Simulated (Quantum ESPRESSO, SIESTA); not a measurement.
# diamond Si: pressure against volume, fitted and tested on a withheld row

System: diamond Si, 2 Si in the cell, space group Fd-3m.

Method: Kohn-Sham DFT, PBEsol, GBRV 1.5 ultrasoft pseudopotentials, plane waves (Quantum ESPRESSO 7.5). Settings shared by all rows: setting pp gbrv-pbesol-1.5, setting xc PBEsol, setting ecut 45, setting ecutrho 270, setting stress on, setting alpha 0.7, setting mix plain, setting width 0.01, setting sym 1, setting ε 1.00e-8, setting k (7, 7, 7), 7×7×7 k-mesh.

Each row is one run; the cell is scaled evenly and the fractional positions agree within 0.0002.

Results; the value marked ? is withheld (times on 2 MPI ranks of Arm Neoverse V2, shared host):

```
volume (Å³/atom)  pressure (GPa)   time
          18.822            6.74  2.1 s
          19.231            4.24  2.1 s
           19.64            1.99  2.1 s
          20.049           -0.04  2.1 s
          20.458           -1.85  2.1 s
          20.868           -3.48  2.2 s
          21.277               ?  2.2 s
          21.686           -6.26  2.4 s
          22.095           -7.43  2.8 s
```

**Question.** Fit the rows given and predict the pressure at volume = 21.277 Å³/atom.

**Law.** The bulk modulus is B = −dP/d ln V, and it changes with volume, so the pressure is fitted as a parabola in u = ln(V/20.458). In symbols, P = c0 + c1 u + c2 u², with pressure in GPa.

**Fit.** Least squares on 8 rows gives c0 = -1.8571, c1 = -86.9195 and c2 = 191.752.

```
volume (Å³/atom)          u  computed     fit  computed − fit
          18.822  -0.083348      6.74   6.719           0.021
          19.231   -0.06185      4.24   4.252          -0.012
           19.64  -0.040806      1.99   2.009          -0.019
          20.049  -0.020195     -0.04  -0.024          -0.016
          20.458          0     -1.85  -1.857           0.007
          20.868   0.019843     -3.48  -3.506           0.026
          21.686   0.058293     -6.26  -6.272           0.012
          22.095   0.076977     -7.43  -7.412          -0.018
```

At V = 20.458, where u = 0, the slope gives B = −dP/d ln V = 86.9 GPa. The fit crosses zero pressure at u = -0.0204, V = 20.04 Å³/atom.

**Prediction.** At volume = 21.277 Å³/atom, u = 0.039253, so the law predicts -4.973 GPa. The computed value is -4.95 GPa, 0.023 above the prediction (0.5 % of it). The row lies between fitted rows, so this is an interpolation. The miss is 1.3 times the rms residual of the fit, 0.017.

[Logs are printed without paths, hosts, clocks, repeated set-up lines and the standing remarks that a program may print on its own settings, such as how far it seeks lower states.]

[Hosts, paths, dates, database ids (printed as entryN), source tags and the programs' standing remarks are cut or masked in the printed files.]
